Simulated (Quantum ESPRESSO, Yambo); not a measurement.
# A GW chain in Yambo: PbO2 (1T monolayer), part 2 of 3

Wanted: ground state, empty states, screening and self-energy for PbO2 (1T monolayer).

Quantum ESPRESSO 7.5 and Yambo 5.3.0; PBE and many-body steps on it, plane waves. Known limits of the many-body steps: not at the basis limit; no spin-orbit coupling.

So far. Step 2 (Ground state): The gap is indirect, with the least direct gap 0.36 eV higher. Step 3 (Bands along the symmetry lines): The gap is 1.242 eV, as in the run before at this level.

**4. Empty states on the mesh, 9×9×1 mesh, 292 bands**

Level of this step: DFT, PBE, plane waves, norm-conserving pseudopotentials (Quantum ESPRESSO).

The sums over transitions need many empty states on a uniform mesh; this step solves for them.

Contents of pw.in:

```
&control
  calculation = 'nscf'
  prefix = 'x'
  outdir = 'o'
  pseudo_dir = 'pseudo'
/
&system
  ibrav = 0
  nat = 3
  ntyp = 2
  ecutwfc = 76.0
  nbnd = 292
  force_symmorphic = .true.
/
&electrons
  conv_thr = 1e-9
  electron_maxstep = 80
  diago_full_acc = .true.
  diago_thr_init = 5e-6
/
ATOMIC_SPECIES
  Pb 207.2 Pb.upf
  O 15.999 O.upf
CELL_PARAMETERS angstrom
  3.4214993371 0.0000000002 0.0000000000
  -1.7107496687 2.9631053448 0.0000000000
  0.0000000000 0.0000000000 14.0000000000
ATOMIC_POSITIONS crystal
  Pb 0.0000000000 0.0000000000 0.5000000000
  O 0.3333333333 0.6666666667 0.5760394741
  O 0.6666666667 0.3333333333 0.4239605259
K_POINTS automatic
  9 9 1 0 0 0
```

Started as:

```sh
$ OMP_NUM_THREADS=1 mpirun -n 4 pw.x -nk 4 -in pw.in > pw.out
```

The program printed:

```text
[banner, memory and clock lines left out]
Program PWSCF v.7.5 starts

     Atomic positions and unit cell read from directory:
     o/x.save/

     Message from routine setup:
     using ibrav=0 with symmetry is DISCOURAGED, use correct ibrav instead

     G-vector sticks info

     bravais-lattice index     =            0
     lattice parameter (alat)  =       6.4657  a.u.
     unit-cell volume          =     957.8295 (a.u.)^3
     number of atoms/cell      =            3
     number of atomic types    =            2
     number of electrons       =        34.00
     number of Kohn-Sham states=          292
     kinetic-energy cutoff     =      76.0000  Ry
     charge density cutoff     =     304.0000  Ry
     Exchange-correlation= PBE
                           (   1   4   3   4   0   0   0)

     celldm(1)=   6.465697  celldm(2)=   0.000000  celldm(3)=   0.000000
     celldm(4)=   0.000000  celldm(5)=   0.000000  celldm(6)=   0.000000

     crystal axes: (cart. coord. in units of alat)
               a(1) = (   1.000000   0.000000   0.000000 )
               a(2) = (  -0.500000   0.866025   0.000000 )
               a(3) = (   0.000000   0.000000   4.091773 )

     reciprocal axes: (cart. coord. in units 2 pi/alat)
               b(1) = (  1.000000  0.577350 -0.000000 )
               b(2) = ( -0.000000  1.154701  0.000000 )
               b(3) = (  0.000000 -0.000000  0.244393 )
     Pseudo is Norm-conserving + core correction, Zval = 22.0
     Generated using ONCVPSP code by D. R. Hamann
     Using radial grid of 1692 points,  7 beta functions with:
     Pseudo is Norm-conserving + core correction, Zval =  6.0
     Generated using ONCVPSP code by D. R. Hamann
     Using radial grid of  936 points,  5 beta functions with:
     Pb               22.00   207.20000     Pb( 1.00)
     O                 6.00    15.99900     O ( 1.00)

     12 Sym. Ops., with inversion, found

   Cartesian axes

     site n.     atom                  positions (alat units)
         1        Pb     tau(   1) = (   0.0000000   0.0000000   2.0458867  )
         2        O      tau(   2) = (  -0.0000000   0.5773503   2.3570230  )
         3        O      tau(   3) = (   0.5000000   0.2886751   1.7347504  )

     number of k points=    12
                       cart. coord. in units 2pi/alat
        k(    1) = (   0.0000000   0.0000000   0.0000000), wk =   0.0246914
        k(    2) = (  -0.0000000   0.1283001   0.0000000), wk =   0.1481481
        k(    3) = (  -0.0000000   0.2566001   0.0000000), wk =   0.1481481
[...]
k(   11) = (   0.2222222   0.5132002   0.0000000), wk =   0.2962963
        k(   12) = (   0.3333333   0.5773503   0.0000000), wk =   0.0493827

     Dense  grid:    85605 G-vectors     FFT dimensions: (  36,  36, 150)

     The potential is recalculated from file :
     o/x.save/charge-density

     Starting wfcs are   21 randomized atomic wfcs +  271 random wfcs

     Band Structure Calculation

     End of band structure calculation

          k = 0.0000 0.0000 0.0000 ( 10591 PWs)   bands (ev):

  -140.5744 -82.3227 -82.2576 -82.2576 -20.3937 -18.6463 -17.9880 -17.9880
   -17.6863 -17.6793 -17.6793  -7.3453  -3.9796  -3.9796  -3.3408  -3.1907
    -3.1907  -1.5876   2.3299   4.7574   5.3375   6.4010   7.6556   7.6556
[...]
[... 25 further rows ...]
[...]
86.3638  87.2425  87.2426  87.9014

          k =-0.0000 0.1283 0.0000 ( 10669 PWs)   bands (ev):

[...]
[... 25 further rows ...]
[...]
86.5163  86.6869  87.0501  87.1128

          k =-0.0000 0.2566 0.0000 ( 10665 PWs)   bands (ev):

[...]
30.4294  30.4334  30.7733  31.1605  31.8660  32.1384  32.6267  33.1223
     [... 25 further rows ...]
    86.1773  86.4719  86.8519  86.9586  87.3040  87.5270  88.2774  88.3193
    88.4278  88.8283  88.8688  89.2125

          k =-0.0000 0.3849 0.0000 ( 10720 PWs)   bands (ev):

     [... further k-points ...]

     highest occupied, lowest unoccupied level (ev):    -2.8329   -1.5876

     XML data file, pseudopotentials, collected wavefunctions
```

Wall time 1.7 min (4 MPI ranks of Arm Neoverse V2, shared host); peak memory 1.3 GiB.

This step gave:

* gap: 1.245 eV
* k of the valence top: 0.2222, 0.3333, 0
* k of the conduction bottom: 0, 0, 0
* least direct gap: 1.603 eV
* k points computed: 12
* lowest point of the top converged band, above the valence top: 89.9457 eV

On this mesh the gap is 1.245 eV.

**5. Conversion and set-up**

This step: Yambo 5.3.0; conversion and set-up on PBE, plane waves, norm-conserving pseudopotentials.

The states are converted to the many-body program's format and the q mesh is built.

Started as:

```sh
$ (cd o/x.save; p2y > p2y.log; mv SAVE ../..); yambo > setup.log
```

The program printed:

```text
 Yambo, version 5.3.0

 [02] CORE Variables Setup
 =========================

  [02.01] Unit cells
  ==================

  Cell kind             :  HCP
  Atoms in the cell     :  Pb  O
  number of Pb atoms    :  1
  number of O  atoms    :  2

  List of atomic masses
  Mass of Pb    :  207.2000
  Mass of O     :  15.99900

  List of atomic coordinates    : [cc]
  Pb1       :   0.00000   0.00000  13.22808  order 1
  O1       : -0.51226E-09   3.7330       15.240      order 2
  O2       :   3.23285   1.86649  11.21637  order 3

  Alat factors          :   6.46570   5.59946  26.45617 [a.u.]
  Direct lattice volume :  957.8295 [a.u.]
  Direct lattice vectors:  A[ 1 ]  A[ 2 ]  A[ 3 ]
   A[ 1 ]:   1.0000      0.67497E-10   0.0000      [iru]
    6.4657      0.37795E-09   0.0000      [cc]
   A[ 2 ]: -0.500000  1.000000  0.000000  [iru]
  -3.232848  5.599458  0.000000  [cc]
   A[ 3 ]:  0.000000  0.000000  1.000000  [iru]
    0.00000   0.00000  26.45617  [cc]

  Recip. lattice volume :  0.258971 [a.u.]
  Recip. lattice vectors:  B[ 1 ]  B[ 2 ]  B[ 3 ]
   B[ 1 ]:  1.000000  0.500000  0.000000  [iku]
   0.971772  0.561053 -0.000000  [cc]
   B[ 2 ]: -0.67497E-10   1.0000       0.0000      [iku]
  -0.65591E-10   1.1221       0.0000      [cc]
   B[ 3 ]:  0.000000  0.000000  1.000000  [iku]
   0.000000 -0.000000  0.237494  [cc]

  [02.02] Symmetries
  ==================

  Inversion symmetry    : yes
  Spatial inversion     : yes
  Inversion index       :   7
  K-space Time-reversal : no
  Magnetic symmetries   : no
  Group table correct   : yes
  Symmetries units      :  [cc]

   [S  1]:   1.0000      0.88564E-27   0.0000     -0.15541E-15   1.0000       0.0000       0.0000       0.0000       1.0000
   [S  2]:   1.0000      0.11691E-09   0.0000      0.10124E-09  -1.0000       0.0000       0.0000       0.0000      -1.0000
   [S  3]: -0.500000  0.866025  0.000000 -0.866025 -0.500000  0.000000  0.000000  0.000000  1.000000
[...]
[S 11]:  0.500000  0.866025  0.000000  0.866025 -0.500000  0.000000  0.000000  0.000000  1.000000
   [S 12]:  0.500000 -0.866025  0.000000 -0.866025 -0.500000  0.000000  0.000000  0.000000  1.000000

  [02.03] Reciprocal space
  ========================

  nG shells         :   3979
  nG charge         :   85605
  nG WFs            :  13085
  nC WFs            :  10768
  G-vecs. in first 80 shells:  [ Number ]
     1    3    5    7    9   15   27   29   41
    53   55   67   79   81   93   95  101  113
   125  137  149  151  163  175  181  193  205
[...]
787   799   823   835   847   849   873   885
  ...
  Shell energy in first 80 shells:  [ mHa ]
[...]
5301.09      5338.42      5395.66      5422.19      5527.54      5666.05      5694.25      5778.86      5788.81
    5919.86      5930.65      5949.73      6117.28      6157.10      6211.84      6345.39      6371.09      6579.29
[...]
WF components:  10669
  K [ 3]         [rlu]:  0.80662E-26  0.22222       0.0000
         WF components:  10665
[...]
K [ 8]         [rlu]:  0.111111  0.333333  0.000000
[...]
K [ 9]         [rlu]:  0.111111  0.444444  0.000000
[...]
K [10]         [rlu]:  0.222222  0.222222  0.000000
[...]
K [11]         [rlu]:  0.222222  0.333333  0.000000
         WF components:  10768
  K [12]         [rlu]:  0.333333  0.333333  0.000000
         WF components:  10731

  [02.05] Energies & Occupations
  ==============================

  [X] === General ===
  [X] Electronic Temperature                        :  0.000000  0.000000 [eV K]
  [X] Bosonic    Temperature                        :  0.000000  0.000000 [eV K]
  [X] Finite Temperature mode                       : no
  [X] El. density                                   :  0.23955E+24 [cm-3]
  [X] Fermi Level                                   : -2.832903 [eV]

  [X] === Gaps and Widths ===
  [X] Conduction Band Min                           :  1.245266 [eV]
  [X] Valence Band Max                              :  0.000000 [eV]
  [X] Filled Bands                                  :  17
  [X] Empty Bands                                   :   18  292
  [X] Direct Gap                                    :  1.603029 [eV]
  [X] Direct Gap localized at k                     :  1
  [X] Indirect Gap                                  :  1.245266 [eV]
  [X] Indirect Gap between kpts                     :  11   1
  [X] Last valence band width                       :  0.357763 [eV]
  [X] 1st conduction band width                     :  2.439763 [eV]

  E @ K [ 1]:  [eV]
  -137.7415  -79.4898  -79.4247  -79.4247  -17.5608  -15.8134  -15.1551  -15.1551
[...]
occ @ K [ 1]
[...]
E @ K [ 2]:  [eV]
[...]
occ @ K [ 2]
[...]
E @ K [ 3]:  [eV]
[...]
occ @ K [ 3]
[...]
E @ K [ 8]:  [eV]
[...]
occ @ K [ 8]
[...]
E @ K [ 9]:  [eV]
[...]
occ @ K [ 9]
[...]
E @ K [10]:  [eV]
[...]
occ @ K [10]
[...]
E @ K [11]:  [eV]
[...]
occ @ K [11]
[...]
E @ K [12]:  [eV]
[...]
occ @ K [12]
[...]
0.000000  0.000000  0.000000  0.000000  0.000000  0.000000  0.000000  0.000000
   0.000000  0.000000  0.000000  0.000000  0.000000  0.000000  0.000000  0.000000

 [03] Transferred momenta grid and indexing
 ==========================================

 IBZ Q-points                                      :  12
 BZ  Q-points                                      :   81

 K/Q-points units:
 rlu = crystal or reduced units; cc = cartesian coordinates; iku = interal k-units

 Q [ 1]         [rlu]:  0.000000  0.000000  0.000000
 Q [ 2]         [rlu]: -0.19939E-16  0.11111       0.0000
 Q [ 3]         [rlu]: -0.39878E-16  0.22222       0.0000
[...]
Q [ 8]         [rlu]:  0.111111  0.333333  0.000000
 Q [ 9]         [rlu]:  0.111111  0.444444  0.000000
 Q [10]         [rlu]:  0.222222  0.222222  0.000000
 Q [11]         [rlu]:  0.222222  0.333333  0.000000
 Q [12]         [rlu]:  0.333333  0.333333  0.000000

  [03.01] X indexes
  =================

   [03.01.01] Sigma indexes
   ========================

 [06] Game Over & Game summary
```

(Continued in part 3 of 3.)

[Paths, hosts, dates, memory and timing lines, banners, echoed tables and standing remarks are left out of the program output.]

[Logs are printed without paths, hosts, clocks, repeated set-up lines and the standing remarks that a program may print on its own settings, such as how far it seeks lower states.]

[Runs of the session that timed out or met a known fault of the program may be left out.]

[Hosts, paths, dates, database ids (printed as entryN), source tags and the programs' standing remarks are cut or masked in the printed files.]
